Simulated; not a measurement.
# What other settings do to the phonons of YI3 (model cell, started as ReO3 type)

Which inputs matter for the phonons of YI3 (model cell, started as ReO3 type), and which break the run?

Calculated with an electronic-structure code; DFT LDA, scalar-relativistic, plane waves, PAW; PAW set soft_1.

The structure was built from a prototype and need not be the compound's stable phase.

## (1) Starting point

It takes space group Pm-3m (No. 221, cubic). The conventional cell has a = 5.878 Å, b = 5.878 Å, c = 5.878 Å, α = 90.00°, β = 90.00°, γ = 90.00°. Y has 6 I at 2.94 Å nearest. Nearest to I lie 2 Y at 2.94 Å. Farther neighbours and most contacts between anions are not listed.

## (2) Linear response at the zone centre

The cell comes from relaxations at this level that are not shown. The zone centre comes first: it holds the modes that light can see, as far as symmetry allows. The response to a homogeneous field gives the Born charges and the dielectric tensor, and its change with displacement the Raman tensors.

The input, input.yaml:

```yaml
crystal:
  lattice:
    - [5.8781450796, 0.0, 0.0]
    - [0.0, 5.8781450796, 0.0]
    - [0.0, 0.0, 5.8781450796]
  atoms:
    - { symbol: "Y", position: [0.0, 0.0, 0.0] }
    - { symbol: I, position: [0.5, 0.0, 0.0] }
    - { symbol: I, position: [0.0, 0.5, 0.0] }
    - { symbol: I, position: [0.0, 0.0, 0.5] }
kpoints:
  mp_grid: { grid: [6, 6, 6] }
hamiltonian:
  xc: lda
  pseudopotentials: { kind: paw, paw: { folder: soft_1 }, xc_functional: pbe }
scf:
  occupations: { method: fixed }
output:
  eigenvalues: true
phonons:
  method: dfpt
  dielectric: true
  rigid_motions: translations
  raman: true
```

Started as:

```sh
$ dft run input.yaml --threads 4 --pin off --max-ram 10240MiB --backend cpu --events-out ev --progress --plain --runs-dir out
```

Numbers of over 12 decimals in the logs are rounded to 6 here.

The log of the run:

```text
Engine: dft, aarch64-unknown-linux-gnu
Pseudopotentials: kind: paw
Pseudopotential: Y, paw, valence charge 11, recommended cutoff 420 eV (normal), soft_1/Y.paw
Pseudopotential: I, paw, valence charge 17, recommended cutoff 420 eV (normal), soft_1/I.paw
Functional definition: SPW92
  exchange = slater_x
  correlation = pw_c
Crystal: 4 atoms, lattice volume = 203.105 Å³
Basis set: ecut = 420 eV, 3911 PW (Γ), exchange–correlation on 80×80×80 points (8 copies of the dense FFT grid, shifted against one another)
Bands: 38, of which v1, the nominal top of the filled ones, is band 31 counted from 1 (30 counted from 0)
Symmetry: 48 space group operations
k-points: 80 of 216 (irreducible under 2 space group operations, time reversal used)
Non-local potential: Y, projectors of the file, l = 0: 3, l = 1: 2, l = 2: 2, l = 3: 1
Non-local potential: I, projectors of the file, l = 0: 2, l = 1: 2, l = 2: 2, l = 3: 1
PAW form: soft (Blöchl's): semilocal exchange-correlation on the pseudo side does not see the compensation charge
PAW frozen core: Y, regenerated for the run's functional, and the local potential with it (the file was generated under x = pbe(κ = 0.804, μ = 0.219515), c = pbe(β = 0.066725))
PAW frozen core: I, regenerated for the run's functional, and the local potential with it (the file was generated under x = pbe(κ = 0.804, μ = 0.219515), c = pbe(β = 0.066725))
PAW one-centre angular grid: Y, 590 points (default); XC on 64 Gauss nodes
PAW one-centre angular grid: I, 590 points (default); XC on 64 Gauss nodes
Initial density: superposition of atomic densities (chi_scale 0.1, normalization cell, long waves kept (reshape's long-wave potential 0.01 eV rms))
Initial wavefunctions: pseudopotential atomic-orbital guess
Functional: x = slater, c = lda
SCF iter   1: F=—  HF=-25820.071730 eV  |F-HF|=—  |Δ(HF+E_count)|=         —  Δρ=3.54e-2  dr2=8.22e0  ethr=3.10e-3  ⟨swp⟩=5.0  Hψ=10260  notcnv=0  defer=309
preconditioner: auto → Resta (q_TF=auto, 2.239 Å⁻¹)  ε∞=3.9  [insulator: Δε(μ)=0.041 eV  Ē_g=7.457 eV  n_scr=32 (ndim 8)  ℏωp=12.8 eV  f_vac=0.265  ε∞_Penn≈3.9]
SCF iter   2: F=—  HF=-25818.295195 eV  |F-HF|=—  |Δ(HF+E_count)|=    1.78e0  Δρ=6.85e-3  dr2=1.42e-1  ethr=3.10e-3  ⟨swp⟩=3.9  Hψ=5848  notcnv=0  defer=312
SCF iter   3: F=—  HF=-25818.301587 eV  |F-HF|=—  |Δ(HF+E_count)|=   6.39e-3  Δρ=3.93e-3  dr2=5.08e-2  ethr=2.28e-4  ⟨swp⟩=2.5  Hψ=4052  notcnv=0  defer=393
SCF iter   4: F=—  HF=-25818.299428 eV  |F-HF|=—  |Δ(HF+E_count)|=   2.16e-3  Δρ=6.43e-4  dr2=2.37e-3  ethr=8.20e-5  ⟨swp⟩=2.2  Hψ=4334  notcnv=0  defer=388
SCF iter   5: F=—  HF=-25818.299545 eV  |F-HF|=—  |Δ(HF+E_count)|=   1.16e-4  Δρ=2.73e-4  dr2=5.64e-4  ethr=3.83e-6  ⟨swp⟩=2.1  Hψ=4057  notcnv=0  defer=388
SCF iter   6: F=—  HF=-25818.299978 eV  |F-HF|=—  |Δ(HF+E_count)|=   4.33e-4  Δρ=8.52e-5  dr2=5.79e-5  ethr=9.10e-7  ⟨swp⟩=2.0  Hψ=3322  notcnv=0  defer=387
SCF iter   7: F=—  HF=-25818.300081 eV  |F-HF|=—  |Δ(HF+E_count)|=   1.04e-4  Δρ=2.67e-5  dr2=3.61e-6  ethr=9.34e-8  ⟨swp⟩=2.0  Hψ=3518  notcnv=0  defer=386
SCF iter   8: F=—  HF=-25818.300100 eV  |F-HF|=—  |Δ(HF+E_count)|=   1.89e-5  Δρ=5.85e-6  dr2=1.81e-7  ethr=5.82e-9  ⟨swp⟩=2.1  Hψ=3697  notcnv=0  defer=386
SCF iter   9: F=—  HF=-25818.300101 eV  |F-HF|=—  |Δ(HF+E_count)|=   8.21e-7  Δρ=1.69e-6  dr2=1.51e-8  ethr=2.92e-10  ⟨swp⟩=2.1  Hψ=3544  notcnv=0  defer=386
SCF iter  10: F=—  HF=-25818.300101 eV  |F-HF|=—  |Δ(HF+E_count)|=   5.22e-8  Δρ=2.61e-7  dr2=1.82e-10  ethr=2.43e-11  ⟨swp⟩=2.1  Hψ=3986  notcnv=0  defer=386
SCF iter  11: F=-25818.300101 eV  HF=-25818.300101 eV  |F-HF|=1.46e-11  |Δ(HF+E_count)|=  2.62e-10  Δρ=6.05e-8  dr2=1.29e-11  ethr=1.00e-12  ⟨swp⟩=17.8  Hψ=20146  notcnv=0
SCF 1 converged in 11 iterations: F = -25818.300101 eV  dr2 = 1.29e-11
  greatest PAW one-centre occupation: 0.999 electrons in one spin orbital (limit 2), on the I atom at site 2 (counted from 0), in its partial waves of l = 2
DFPT response loops at Γ: preconditioner auto → none (the input reference at scf.mixing.eps_inf says where Resta's filter doesn't serve); β = 0.50; Broyden in place of MSR1
── the response to a field inside a basis, on 8×8×8 k-points: an SCF that follows is theirs, and a resumed run solves both again ──
Bands: 32, of which v1, the nominal top of the filled ones, is band 31 counted from 1 (30 counted from 0)
k-points: 20 of 512
Initial density: handed on by an earlier stage of this run
Initial wavefunctions: pseudopotential atomic-orbital guess (no wavefunctions were taken with the density)
Eigensolver: Dense (20 Hₖ)
SCF iter   1: F=—  HF=-25818.245916 eV  |F-HF|=—  |Δ(HF+E_count)|=         —  Δρ=9.84e-5  dr2=5.91e-6  ethr=1.00e-1
preconditioner: auto → Resta (q_TF=auto, 2.239 Å⁻¹)  ε∞=4.4  [insulator: Δε(μ)=2.058 eV  Ē_g=6.922 eV  n_scr=32 (ndim 8)  ℏωp=12.8 eV  f_vac=0.281  ε∞_Penn≈4.4]
SCF iter   2: F=—  HF=-25818.245915 eV  |F-HF|=—  |Δ(HF+E_count)|=   2.77e-7  Δρ=5.25e-5  dr2=2.39e-6  ethr=9.54e-9
SCF iter   3: F=—  HF=-25818.245916 eV  |F-HF|=—  |Δ(HF+E_count)|=   5.42e-7  Δρ=7.85e-6  dr2=1.31e-7  ethr=3.86e-9
SCF iter   4: F=—  HF=-25818.245916 eV  |F-HF|=—  |Δ(HF+E_count)|=   1.08e-8  Δρ=2.10e-6  dr2=1.80e-8  ethr=2.11e-10
SCF iter   5: F=—  HF=-25818.245916 eV  |F-HF|=—  |Δ(HF+E_count)|=   8.59e-9  Δρ=4.34e-7  dr2=1.44e-9  ethr=2.91e-11
SCF iter   6: F=—  HF=-25818.245916 eV  |F-HF|=—  |Δ(HF+E_count)|=   1.91e-9  Δρ=1.65e-7  dr2=2.47e-10  ethr=2.33e-12
SCF iter   7: F=-25818.245916 eV  HF=-25818.245916 eV  |F-HF|=6.18e-11  |Δ(HF+E_count)|=  6.62e-10  Δρ=4.95e-8  dr2=1.28e-11  ethr=1.00e-12
SCF 1 converged in 7 iterations: F = -25818.245916 eV  dr2 = 1.28e-11
DFPT response loops at Γ: mixed as the last ones told, above
DFPT response loops at Γ: mixed as the last ones told, above
SCF converged after 11 iterations
Free energy (F): -25818.300101 eV
Harris-Foulkes:  -25818.300101 eV  (|F-HF|=1.46e-11)
Internal energy: -25818.300101 eV  (E = F + TS)
E sigma→0 (E₀):  -25818.300101 eV
Fermi energy:    2.634206 eV
--- Per-component energies (eV) ---
  E_band       = -1468.724250
  E_kinetic    = 796.742856
  E_local      = -9145.841047  (includes V_loc(G=0)·N_el)
  E_nonlocal   = 397.683603
  E_hartree    = 4032.323675
  E_xc         = -499.091226
  E_vxc        = -538.465623  (∫ρ·V_xc dr)
  E_paw        = -16600.188969  (= ΣΔE_a)
  E_vpaw       = -1043.483974  (= ΣTr[D̂ρ^β])
  E_aug_tail   = -0.007406  (compensation charges beyond the density's cutoff)
  E_ewald      = -4802.594744
  E_core_change = 2.673157  (= ΣΔE_core)
  E_smearing   = -0.000000  (= −TS)
  E_closure    = 0.000000  (closes the sum)
  Σ components = -25818.300101   (vs F -25818.300101, Δ=0.00e0)
--- Band table (eV; the first three rows and the last of 80) ---
  k-point 0: bands = [... 27 lower, 1.8269, 2.1021, 2.1021, 2.1021, 4.5603, 4.5603, 4.5603, 5.9685, ... 3 higher]
  k-point 1: bands = [... 27 lower, 1.7334, 1.7868, 2.0341, 2.0341, 4.5677, 4.9165, 4.9165, 5.9696, ... 3 higher]
  k-point 2: bands = [... 27 lower, 1.3219, 1.7098, 2.0060, 2.0060, 4.5828, 5.6161, 5.6161, 5.9716, ... 3 higher]
  k-point 79: bands = [... 27 lower, 0.1636, 2.6342, 2.6342, 2.6342, 6.5699, 6.5699, 6.5699, 7.6485, ... 3 higher]
--- Phonons (Γ-DFPT): 3 representative perturbations + reference, on 80 of 216 k-points (Σ response iterations 9) ---
  k mesh reduced under 2 symmetry operations, with k and −k counted as one. Each operation leaves every solved perturbation unchanged. A smaller set is not considered because the run solves the response to a homogeneous field
  ASR residual: 7.526e-5 → 0.000e0 eV/Å²; symmetrization residual: 3.812e-5 eV/Å²
  ASR residual per site (eV/Å²): 7.53e-5 4.99e-5 4.99e-5 4.99e-5
  Γ frequencies (cm⁻¹): 0.00 0.00 0.00 25.45 25.45 25.45 38.40 38.40 38.40 153.89 153.89 153.89
  ε∞ (high-frequency dielectric tensor):
        4.411738     0.000000     0.000000
        0.000000     4.411738     0.000000
        0.000000     0.000000     4.411738
  ε⁰ (static dielectric tensor: ions relaxed, cell fixed):
       14.994766    -0.000000     0.000000
       -0.000000    14.994766     0.000000
        0.000000     0.000000    14.994766
  ε⁰ − ε∞ (ionic part):
       10.583029    -0.000000     0.000000
       -0.000000    10.583029     0.000000
        0.000000     0.000000    10.583029
  softest optical mode at Γ: 25.45 cm⁻¹; the repairs (sum rule, projections) moved no ω² at Γ by more than (1.28 cm⁻¹)²
  Born effective charges Z* (e; rows j = field, columns β = displacement):
    site 0:
         4.93822    0.00000   -0.00000
        -0.00000    4.93822   -0.00000
         0.00000    0.00000    4.93822
    site 1:
        -3.96627   -0.00000    0.00000
         0.00000   -0.48598    0.00000
         0.00000   -0.00000   -0.48598
    site 2:
        -0.48598   -0.00000   -0.00000
         0.00000   -3.96627   -0.00000
         0.00000    0.00000   -0.48598
    site 3:
        -0.48598    0.00000   -0.00000
        -0.00000   -0.48598   -0.00000
         0.00000   -0.00000   -3.96627
  Z* charge neutrality: 3.124e-4 e pre-enforcement
  solved inside a basis spanned on kpoints, on 8×8×8 k-points: ε∞ is read to err by 1.4e-2, Z* by 1.8e-2 e (field_mesh: kpoints solves on kpoints); Z* is corrected for what the basis lacks
  Raman tensors (in the event stream and the table raman_tensors.tsv): an entry may err by 2.1e-2 Å², one of the second-order susceptibility by 2.9e-18 pm/V (basis, points and sum rule); their sum over the sites missed zero by 5.219e-20 Å² ahead of its enforcement
  optical modes at Γ without the LO–TO term, one row a degenerate level:
      ω (cm⁻¹)  modes    IR ((D/Å)²/amu)  static Raman (Å⁴/amu)  depolarisation
         25.45      3             0.0000                 0.0000               —
         38.40      3             2.9069                 0.0000               —
        153.89      3            24.9147                 0.0000               —
  optical modes at Γ + LO–TO along q̂ = [1.0000, 0.0000, 0.0000]:
      ω (cm⁻¹)  modes    IR ((D/Å)²/amu)  static Raman (Å⁴/amu)  depolarisation
         25.45      3             0.0000                 0.0000               —
         38.40      2             1.9380                 0.0000               —
         51.61      1             0.2505                 0.0000               —
        153.89      2            16.6098                 0.0000               —
        211.11      1             9.0234                 0.0000               —
  optical modes at Γ + LO–TO along q̂ = [0.0000, 1.0000, 0.0000]:
      ω (cm⁻¹)  modes    IR ((D/Å)²/amu)  static Raman (Å⁴/amu)  depolarisation
         25.45      3             0.0000                 0.0000               —
         38.40      2             1.9380                 0.0000               —
         51.61      1             0.2505                 0.0000               —
        153.89      2            16.6098                 0.0000               —
        211.11      1             9.0234                 0.0000               —
  optical modes at Γ + LO–TO along q̂ = [0.0000, 0.0000, 1.0000]:
      ω (cm⁻¹)  modes    IR ((D/Å)²/amu)  static Raman (Å⁴/amu)  depolarisation
         25.45      3             0.0000                 0.0000               —
         38.40      2             1.9380                 0.0000               —
         51.61      1             0.2505                 0.0000               —
        153.89      2            16.6098                 0.0000               —
        211.11      1             9.0234                 0.0000               —
```

The job ended after 4.5 min (4 threads of Arm Neoverse V2, shared host; peak memory 2.4 GiB; 18 min of CPU time).

The column dr2 measures how far the density is from self-consistency, as an energy; F and HF (Harris–Foulkes) agree once it is small.

This step gave:

| Item | Value |
| --- | --- |
| gap on the k-mesh | 1.926 eV |
| volume per atom | 50.78 Å³ |
| sum-rule residual before enforcement | 7.53e-5 eV/Å² |
| miss of the charge sum rule | 3.12e-4 e |
| estimated error of the dielectric tensor | 0.01420 |
| estimated error of the Born charges | 0.01785 e |
| point group | m-3m |
| highest optical mode at the zone centre (no LO-TO term) | 153.9 cm⁻¹ |
| lowest optical zone-centre mode | 25.45 cm⁻¹ |
| mean high-frequency dielectric constant | 4.412 |
| largest Born charge (third of the trace) | 4.938 e |
| mean static dielectric constant | 14.99 |
| top of the zone-centre spectrum with the field | 211.1 cm⁻¹ |

Without the LO-TO term. Patterns of degenerate modes are one choice out of their space. Modes at Γ, with each element's share of the kinetic energy:

| mode | frequency (cm⁻¹) | symmetry | Y % | I % |
| --- | --- | --- | --- | --- |
| 1 | 0.0 | acoustic | 19 | 81 |
| 2 | 0.0 | acoustic | 19 | 81 |
| 3 | 0.0 | acoustic | 19 | 81 |
| 4 | 25.4 | T2u | 0 | 100 |
| 5 | 25.4 | T2u | 0 | 100 |
| 6 | 25.4 | T2u | 0 | 100 |
| 7 | 38.4 | T1u | 37 | 63 |
| 8 | 38.4 | T1u | 37 | 63 |
| 9 | 38.4 | T1u | 37 | 63 |
| 10 | 153.9 | T1u | 44 | 56 |
| 11 | 153.9 | T1u | 44 | 56 |
| 12 | 153.9 | T1u | 44 | 56 |

Displacements in mode 4 (25.4 cm⁻¹), the largest set to 1:
```
Y1   0.00  0.00  0.00
I2   0.00  1.00 -0.06
I3  -0.05  0.00  0.06
I4   0.05 -1.00  0.00
```

Displacements in mode 7 (38.4 cm⁻¹), the largest set to 1:
```
Y1   0.02 -0.15  1.00
I2   0.01  0.10 -0.65
I3  -0.01 -0.09 -0.65
I4  -0.01  0.10  0.60
```

Before it was imposed, the acoustic sum rule was missed by 7.5e-5 eV/Å² and the charge sum rule by 3.1e-4 e. Small misses are needed for a sound result but don't prove that mesh and cutoff are converged. The lowest optical mode is real, 25.4 cm⁻¹.

## (3) The dispersion

Stability and thermal properties need the whole zone. Linear response on a 2×2×2 q mesh gives force constants as far as a supercell of that size would, and the tensors from the zone-centre run are typed in so that the long-range dipole term is interpolated apart.

input.yaml, the sections that differ from step 2:

```yaml
phonons:
  method: dfpt
  qmesh: [2, 2, 2]
  temperatures: { t_max: 1000, t_step: 50 }
  qpath:
    path:
      - [[0.0, 0.0, 0.0], [0.0, 0.5, 0.0], [0.5, 0.5, 0.0], [0.0, 0.0, 0.0], [0.5, 0.5, 0.5], [0.0, 0.5, 0.0]]
      - [[0.5, 0.5, 0.5], [0.5, 0.5, 0.0]]
    npoints: 10
  non_analytic_term:
    high_frequency_dielectric_tensor: [[4.4117, 0.0, 0.0], [0.0, 4.4117, 0.0], [0.0, 0.0, 4.4117]]
    born_effective_charges:
      - { species: "Y", tensor: [[4.9382, 0.0, 0.0], [0.0, 4.9382, 0.0], [0.0, 0.0, 4.9382]] }
      - { species: I, tensor: [[-3.9663, 0.0, 0.0], [0.0, -0.486, 0.0], [0.0, 0.0, -0.486]] }
      - { species: I, tensor: [[-0.486, 0.0, 0.0], [0.0, -3.9663, 0.0], [0.0, 0.0, -0.486]] }
      - { species: I, tensor: [[-0.486, 0.0, 0.0], [0.0, -0.486, 0.0], [0.0, 0.0, -3.9663]] }
    source: "zone-centre run at this cell"
# crystal, kpoints, hamiltonian, scf, output: as in step 2
```

The log of the run:

```text
[...]
Crystal: 4 atoms, lattice volume = 203.105 Å³
Basis set: ecut = 420 eV, 3911 PW (Γ), exchange–correlation on 80×80×80 points (8 copies of the dense FFT grid, shifted against one another)
Bands: 38, of which v1, the nominal top of the filled ones, is band 31 counted from 1 (30 counted from 0)
Symmetry: 48 space group operations
k-points: 20 of 216
[...]
SCF iter   1: F=—  HF=-25820.071677 eV  |F-HF|=—  |Δ(HF+E_count)|=         —  Δρ=3.54e-2  dr2=8.22e0  ethr=3.10e-3  ⟨swp⟩=5.0  Hψ=2563  notcnv=0  defer=77
[...]
SCF iter  12: F=-25818.300101 eV  HF=-25818.300101 eV  |F-HF|=0.00e0  |Δ(HF+E_count)|=    0.00e0  Δρ=1.38e-8  dr2=6.44e-13  ethr=1.00e-12  ⟨swp⟩=16.6  Hψ=4699  notcnv=0
SCF 1 converged in 12 iterations: F = -25818.300101 eV  dr2 = 6.44e-13
[...]
NSCF: frozen V_eff on 20 k-points
[...]
DFPT response loops at q = (0, 0, 0) (fractional): preconditioner auto → none (the input reference at scf.mixing.eps_inf says where Resta's filter doesn't serve); β = 0.50; Broyden in place of MSR1
[...]
SCF converged after 12 iterations
Free energy (F): -25818.300101 eV
[...]
Internal energy: -25818.300101 eV  (E = F + TS)
E sigma→0 (E₀):  -25818.300101 eV
Fermi energy:    2.634206 eV
[...]
--- Band table (eV; the first three rows and the last of 20) ---
  k-point 0: bands = [... 27 lower, 1.8269, 2.1021, 2.1021, 2.1021, 4.5603, 4.5603, 4.5603, 5.9685, ... 3 higher]
  k-point 1: bands = [... 27 lower, 1.7334, 1.7868, 2.0341, 2.0341, 4.5677, 4.9165, 4.9165, 5.9696, ... 3 higher]
  k-point 2: bands = [... 27 lower, 1.3219, 1.7098, 2.0060, 2.0060, 4.5828, 5.6161, 5.6161, 5.9716, ... 3 higher]
  k-point 19: bands = [... 27 lower, 0.1636, 2.6342, 2.6342, 2.6342, 6.5699, 6.5699, 6.5699, 7.6485, ... 3 higher]
--- Phonons (Γ-DFPT): 3 representative perturbations + reference (Σ response iterations 9) ---
  ASR residual: 4.386e-5 → 0.000e0 eV/Å²; symmetrization residual: 3.551e-5 eV/Å²
  ASR residual per site (eV/Å²): 4.39e-5 1.15e-5 1.15e-5 1.15e-5
[...]
--- Phonons (arbitrary-q DFPT): 4 irreducible q on the 2×2×2 mesh ---
  q = [0.0000, 0.0000, 0.0000] (star 1, of the zone-centre solve; hermiticity 1.16e-5, symmetrization 2.74e-11): 0.00 0.00 0.00 25.45 25.45 25.45 38.40 38.40 38.40 153.89 153.89 153.89
  q = [0.0000, 0.0000, -0.5000] (star 3, 7 solved perturbations in 400 linear systems a pass and spin channel, the states on 64 of 216 k-point pairs; hermiticity 1.01e-5, symmetrization 3.91e-8): 18.25 18.25 27.32 33.88 33.88 34.28 39.04 39.04 147.87 154.09 154.09 166.12
[...]
sum rule: each row above includes the acoustic sum rule's correction from the zone centre's row sums; it moved no ω² by more than (0.37 cm⁻¹)²
  mesh force constants: q→R imaginary residual 2.02e-41; ASR residual 4.386e-5 → 0.000e0 eV/Å²; symmetrization residual 4.441e-15 eV/Å²
  interpolated dispersion: 63 rows × 12 modes
  density of states and harmonic sums: on the 12×12×12 q-mesh, interpolated from the force constants of a 2×2×2 supercell (with the dipole–dipole term of supplied tensors)
  largest difference from the sums on the solved wave vectors: F 9.83e-2 eV, S 1.29e-4 and C_V 3.03e-5 eV/K
  zero-point energy: 0.057766 eV/cell   skipped modes (ω ≤ 0): 75, of them read as no rigid motion or as one in doubt: 72 (7.708e-1 modes/cell left out, lowest -23.51 cm⁻¹)   left out of the sums: 6.44e-2 of the cell's modes: C_V's classical limit lies that fraction below 3 k_B per atom; for a crystal, a wire or a layer, F and S can be off by more, and a phonons.interpolated_qmesh denser along its periods is the remedy for the sampling
```

Wall time 3.1 min (4 threads); peak memory 1.4 GiB.

Numbers from this step:

| Item | Value |
| --- | --- |
| sum-rule residual before enforcement | 4.39e-5 eV/Å² |
| lowest frequency on the path | -23.51 cm⁻¹ |
| highest frequency on the path or at a solved wavevector | 211.1 cm⁻¹ |
| lowest mode on the q mesh (acoustic modes at Γ apart) | -23.51 cm⁻¹ |

Frequencies (cm⁻¹) solved at each irreducible wavevector; negative means imaginary. Frequencies by wavevector, by row:

| q in reciprocal lattice units | star | mode 1 | mode 2 | mode 3 | mode 4 | mode 10 | mode 11 | mode 12 |
| --- | --- | --- | --- | --- | --- | --- | --- | --- |
| 0 0 0 | 1 | 0 | 0 | 0 | 25.4 | 153.9 | 153.9 | 153.9 |
| 0 0 -0.5 | 3 | 18.2 | 18.2 | 27.3 | 33.9 | 154.1 | 154.1 | 166.1 |
| 0 -0.5 -0.5 | 3 | -23.5 | 31.1 | 31.1 | 33.9 | 154.3 | 167.8 | 167.8 |
| -0.5 -0.5 -0.5 | 1 | -23.4 | -23.4 | -23.4 | 49.7 | 170.3 | 170.3 | 170.3 |

Symmetry leaves 4 wavevectors to solve. The lowest mode among them, the acoustic zeros apart, lies at q = (0, -0.5, -0.5) and is imaginary, 23.5i cm⁻¹, so the energy falls along it.

(Continued in part 2 of 2.)

[Logs are printed without paths, hosts, clocks, repeated set-up lines and the standing remarks that a program may print on its own settings, such as how far it seeks lower states.]

[Hosts, paths, dates, database ids (printed as entryN), source tags and the programs' standing remarks are cut or masked in the printed files.]
